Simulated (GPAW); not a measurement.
# Magnetic state of free-standing square Fe monolayer, spacing 2.52 A from several starts, part 2 of 2

Does free-standing square Fe monolayer, spacing 2.52 A prefer parallel or opposed moments, or none?

GPAW 26.7.0; LDA; plane waves with GPAW's PAW setups, scalar-relativistic.

So far, largest spin moment in the augmentation sphere (μB): step 2 (order 1, typed as ferro +) 2.88; step 3 (run 2 (antiferro q=(0,1/2,0) +-)) 2.67.

**4. Order 3, typed as antiferro q=(1/2,1/2,0) +-**

An opposed order shows whether the pairs that it reverses prefer unlike signs.

This order needs a doubled cell of 2 atoms. Its mesh is chosen so that both cells sample the same points.

The input, order3.py:

```python
import json
import numpy as np
from ase import Atoms
from ase.parallel import paropen, parprint
from gpaw import GPAW

atoms = Atoms(['Fe', 'Fe'],
    cell=[[5.04, 0.0, 0.0],
         [2.52, 2.52, 0.0],
         [0.0, 0.0, 14.0]],
    scaled_positions=[[0.0, 0.0, 0.5],
         [0.5, 0.0, 0.5]],
    pbc=True,
    magmoms=[2.8, -2.8])
atoms.calc = GPAW(mode={'name': 'pw', 'ecut': 550},
    xc='LDA',
    kpts={'size': (5, 10, 1), 'gamma': True},
    occupations={'name': 'fermi-dirac', 'width': 0.05},
    convergence={'density': 1e-05, 'energy': 1e-05},
    maxiter=200,
    symmetry={'tolerance': 1e-4},
    txt='order3.txt')
e = atoms.get_potential_energy(force_consistent=True)
res = {'free_energy': e, 'energy_sigma0': atoms.get_potential_energy(), 'fermi_energy': atoms.calc.get_fermi_level()}
res['moments'] = atoms.get_magnetic_moments().tolist()
res['total'] = atoms.get_magnetic_moment()
parprint('site moments (muB):', np.round(res['moments'], 3))
parprint(f"total moment: {res['total']:.3f} muB")
parprint(f'free energy: {e:.6f} eV')
atoms.calc.write('order3.gpw')
with paropen('results.json', 'w') as f:
    json.dump(res, f)
```

The run is started by

```bash
$ OMP_NUM_THREADS=1 mpirun -n 2 gpaw python order3.py > order3.log
```

The program printed:

```text
UserWarning: Initial realspace grid (28,20,80) inconsistent with symmetries.
UserWarning: Initial realspace grid (28,20,80) inconsistent with symmetries.
UserWarning: Using symmetrized grid: (28,28,80).

UserWarning: Using symmetrized grid: (28,28,80).

site moments (muB): [ 2.628 -2.628]
total moment: 0.000 muB
free energy: -14.203745 eV

--- order3.txt ---
Input parameters:
  mode=PW(ecut=550),
[...]
|          3 |        -5.384 |     1.000 |        -5.384 |     1.000 |
|          4 |        -5.106 |     1.000 |        -5.106 |     1.000 |
[...]
|         10 |        -2.150 |     0.000 |        -2.150 |     0.000 |
|         11 |        -1.462 |     0.000 |        -1.462 |     0.000 |
|         12 |         1.555 |     0.000 |         1.555 |     0.000 |
|         13 |         3.082 |     0.000 |         3.082 |     0.000 |

No gap
No difference between direct/indirect transitions

[key lines of the parts left out:]
Free energy:     -14.203745
Converged in 25 steps
dipole moment: (-24.683755, -12.341864, -0.000140)  # |e|*Ang
Fermi level: -2.650
```

Run time: 58 s. Hardware: 2 MPI ranks of Intel Xeon 6975P-C (Granite Rapids), shared host; peak memory 0.6 GiB; 1.9 min of CPU time.

Spin moment in the augmentation sphere by atom:

| atom | spin moment in the augmentation sphere (μB) |
| --- | --- |
| Fe1 | 2.63 |
| Fe2 | -2.63 |

Read from the output:

```yaml
magnetization: 0 μB
final_state: antiferromagnetic
```

It lies 336 meV a seeded atom over the first start, and its largest moment is 2.63 μB against 2.88 μB.

**5. Start 4: no spin polarisation**

This run holds no moments, which gives a state to set the others against.

The input, nospin.py:

```python
import json
import numpy as np
from ase import Atoms
from ase.parallel import paropen, parprint
from gpaw import GPAW

atoms = Atoms(['Fe'],
    cell=[[2.52, 0.0, 0.0],
         [0.0, 2.52, 0.0],
         [0.0, 0.0, 14.0]],
    scaled_positions=[[0.0, 0.0, 0.5]],
    pbc=True)
atoms.calc = GPAW(mode={'name': 'pw', 'ecut': 550},
    xc='LDA',
    kpts={'size': (10, 10, 1), 'gamma': True},
    occupations={'name': 'fermi-dirac', 'width': 0.05},
    convergence={'density': 1e-05, 'energy': 1e-05},
    maxiter=200,
    symmetry={'tolerance': 1e-4},
    txt='nospin.txt')
e = atoms.get_potential_energy(force_consistent=True)
res = {'free_energy': e, 'energy_sigma0': atoms.get_potential_energy(), 'fermi_energy': atoms.calc.get_fermi_level()}
parprint(f'free energy: {e:.6f} eV')
atoms.calc.write('nospin.gpw')
with paropen('results.json', 'w') as f:
    json.dump(res, f)
```

The run is started by

```bash
$ OMP_NUM_THREADS=1 mpirun -n 2 gpaw python nospin.py > nospin.log
```

The program printed:

```text
free energy: -6.573360 eV

--- nospin.txt ---
Input parameters:
  mode=PW(ecut=550),
  convergence={'density': 1e-05, 'energy': 1e-05},
  kpts=MonkhorstPack(size=(10, 10, 1), gamma=True),
  maxiter=200,
  occupations=Occupations(name='fermi-dirac', width=0.05),
  symmetry=Symmetry(tolerance=0.0001),
  xc=XC(name='LDA')

Diagonalizing LCAO Hamiltonian
Converting LCAO to pw mode
   .-----.
  /|     |
 * |     |
[...]
|------------|---------------|-----------|
|          0 |        -7.891 |     2.000 |
|          1 |        -5.531 |     2.000 |
|          2 |        -4.244 |     2.000 |
|          3 |        -2.937 |     0.001 |
|          4 |        -2.937 |     0.001 |
|          5 |        -2.658 |     0.000 |
|          6 |        -2.271 |     0.000 |
|          7 |         1.575 |     0.000 |
|          8 |         2.656 |     0.000 |

No gap
No difference between direct/indirect transitions

[key lines of the parts left out:]
Free energy:      -6.573360
Converged in 20 steps
dipole moment: (-6.144450, -6.144450, -0.000070)  # |e|*Ang
Fermi level: -3.333
```

Run time: 7.5 s. Hardware: 2 MPI ranks; peak memory 0.36 GiB; 14 s of CPU time.

Numbers from this step:

* final state: non-magnetic (no spin polarisation)

It lies 864 meV a seeded atom over the first start.

**6. The states side by side**

These are free energies at a smearing of 0.05 eV, so its entropy term is in the differences. They are divided by the number of seeded atoms, so that cells of unlike size compare. Wavevectors q in the names are fractions of the reciprocal vectors of the first run's cell.

Orders:

| start | final state | typed order kept | energy over the lowest (meV a seeded atom) | largest site moment (μB) | net moment (μB a primitive cell) | mesh matched | CPU time (s) |
| --- | --- | --- | --- | --- | --- | --- | --- |
| ferro + | ferromagnetic | yes | 0 | 2.877 | 3.077 | yes | 21.56 |
| antiferro q=(0,1/2,0) +- | antiferromagnetic | yes | 183.2 | 2.673 | 0 | yes | 57.26 |
| antiferro q=(1/2,1/2,0) +- | antiferromagnetic | yes | 335.8 | 2.628 | 0 | yes | 114.6 |
| no spin polarisation | non-magnetic | - | 864.3 | 0 | 0 | yes | 14.5 |

**7. What came out**

```json
{
  "lowest state found": "ferromagnetic (typed ferro +)",
  "largest site moment": "2.88 μB",
  "next state": "antiferromagnetic, 183 meV a seeded atom higher",
  "energy gained by spin polarisation": "864 meV a seeded atom"
}
```

The lowest state found is ferromagnetic, reached from the start ferro +, with moments up to 2.88 μB. The next state costs 183 meV a seeded atom. This is the lowest of 4 finished starts, no proof of the ground state.

[Logs and program files are shortened in this print: banners, set-up blocks, solver, clock and traceback lines can be left out without a mark of their own.]

[Logs are printed without paths, hosts, clocks, repeated set-up lines and the standing remarks that a program may print on its own settings, such as how far it seeks lower states.]

[Hosts, paths, dates, database ids (printed as entryN), source tags and the programs' standing remarks are cut or masked in the printed files.]

[Where a cell is said to come from a database of computed structures, the database is the Materials Project.]
